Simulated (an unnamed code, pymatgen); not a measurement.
# RbTi2: how the pattern answers strain component yz (engineering shear)

Space group P4/mmm (no. 123), a = 3.5923 Å, c = 7.1924 Å.

| site | atom | x | y | z |
| --- | --- | --- | --- | --- |
| 1a | Rb | 0 | 0 | 0 |
| 2e | Ti | 0 | 1/2 | 1/2 |

A made-up structure: cell and coordinates come from a r2SCAN relaxation of a made-up starting structure.

The pattern is calculated, not measured: kinematic powder X-ray diffraction, neutral independent atoms without anomalous dispersion, Lorentz-polarisation factor of an unpolarised beam without monochromator (pymatgen; isotropic B of 0.66 Å² (Rb) and 0.73 Å² (Ti)).

Radiation: Cu Kα (mean) X-rays, λ = 1.54184 Å; lines of intensity 2 or more. The frame has x along a, y in the ab plane and z along c*. The series: strain component yz (engineering shear), fractional coordinates held.

Lines within 0.002° are merged and each list is scaled to its strongest, cut at its first lines and, in the strained lists, at 1. Unstrained pattern:

| 2θ (°) | d (Å) | I | hkl |
| --- | --- | --- | --- |
| 12.306 | 7.1924 | 2.5 | 001 |
| 24.757 | 3.5962 | 80.8 | 002 |
| 24.785 | 3.5923 | 35.9 | 100 |
| 27.759 | 3.2137 | 53.5 | 101 |
| 35.316 | 2.5415 | 27.5 | 102 |
| 37.552 | 2.3951 | 100.0 | 111 |
| 45.485 | 1.9941 | 12.8 | 103 |
| 50.775 | 1.7981 | 9.5 | 004 |
| 50.835 | 1.7961 | 18.9 | 200 |
| 52.484 | 1.7435 | 33.9 | 113 |
| 57.299 | 1.6079 | 6.1 | 104 |
| 57.340 | 1.6069 | 25.1 | 202 |
| 57.354 | 1.6065 | 6.1 | 210 |
| 58.904 | 1.5679 | 11.1 | 211 |
| 63.414 | 1.4668 | 8.8 | 212 |

Strain -0.01: cell a = 3.5923 Å, b = 3.5923 Å, c = 7.1925 Å, α = 90.57°, β = 90.00°, γ = 90.00°; space group P2/m.

```csv
2θ (°),I,hkl
12.307,3.2,001
24.758,100.0,002
24.785,44.5,"100, 010"
27.647,16.8,0 1 -1
27.759,33.2,101
27.873,16.4,011
35.134,8.6,0 1 -2
35.316,17.0,102
35.499,8.4,012
37.466,62.4,1 1 -1
37.639,61.5,111
45.265,4.0,0 1 -3
45.486,7.9,103
45.708,3.9,013
50.777,11.7,004
50.835,11.7,200
50.837,11.7,020
52.286,21.3,1 1 -3
52.685,20.7,113
57.092,7.9,0 2 -2
57.301,3.8,104
57.341,15.5,202
57.354,3.8,210
57.356,3.8,120
57.593,7.7,022
58.783,3.5,1 2 -1
```

Strain -0.03: cell a = 3.5923 Å, b = 3.5927 Å, c = 7.1932 Å, α = 91.72°, β = 90.00°, γ = 90.00°; space group P2/m.

```tsv
2θ (°)	I	hkl
12.310	3.2	001
24.766	100.0	002
24.785	22.3	100
24.793	22.2	010
27.427	17.1	0 1 -1
27.761	33.2	101
28.107	16.1	011
34.777	8.9	0 1 -2
35.322	17.0	102
35.871	8.1	012
37.299	63.3	1 1 -1
37.818	60.6	111
44.832	4.1	0 1 -3
45.496	7.9	103
46.163	3.8	013
50.794	11.7	004
50.835	11.7	200
50.853	11.7	020
51.898	21.8	1 1 -3
53.094	20.2	113
56.607	8.1	0 2 -2
57.316	3.8	104
57.344	15.6	202
57.358	3.8	210
57.371	3.8	120
58.110	7.4	022
```

At strain -0.03, 111 at 37.552° splits into 37.299° (1 1 -1) and 37.818° (111); 002 at 24.757° hardly moves; 101 at 27.759° splits into 27.427° (0 1 -1), 27.761° (101) and 28.107° (011); 100 at 24.785° hardly moves. The symmetry falls from P4/mmm to P2/m. A line shifts by Δ(2θ) = −2 tan θ Δd/d, more at high angle for equal Δd/d.

Wall times in the study that this comes from, which may hold more runs than are used here (RbTi2), all on 4 threads of AMD EPYC 9R45 (Zen 5), shared host:

| program | run | level | atoms | k-mesh | cutoff | runs | wall time |
| --- | --- | --- | --- | --- | --- | --- | --- |
| pymatgen | X-ray powder pattern | – | – | – | – | 3 | 0.73 to 0.74 s each |
| unnamed code | cell relaxation | r2SCAN | 3 | 5×5×7 | 500 eV | 1 | 25 s |

[Logs are printed without paths, hosts, clocks, repeated set-up lines and the standing remarks that a program may print on its own settings, such as how far it seeks lower states.]

[A formula made up here can match a known compound.]
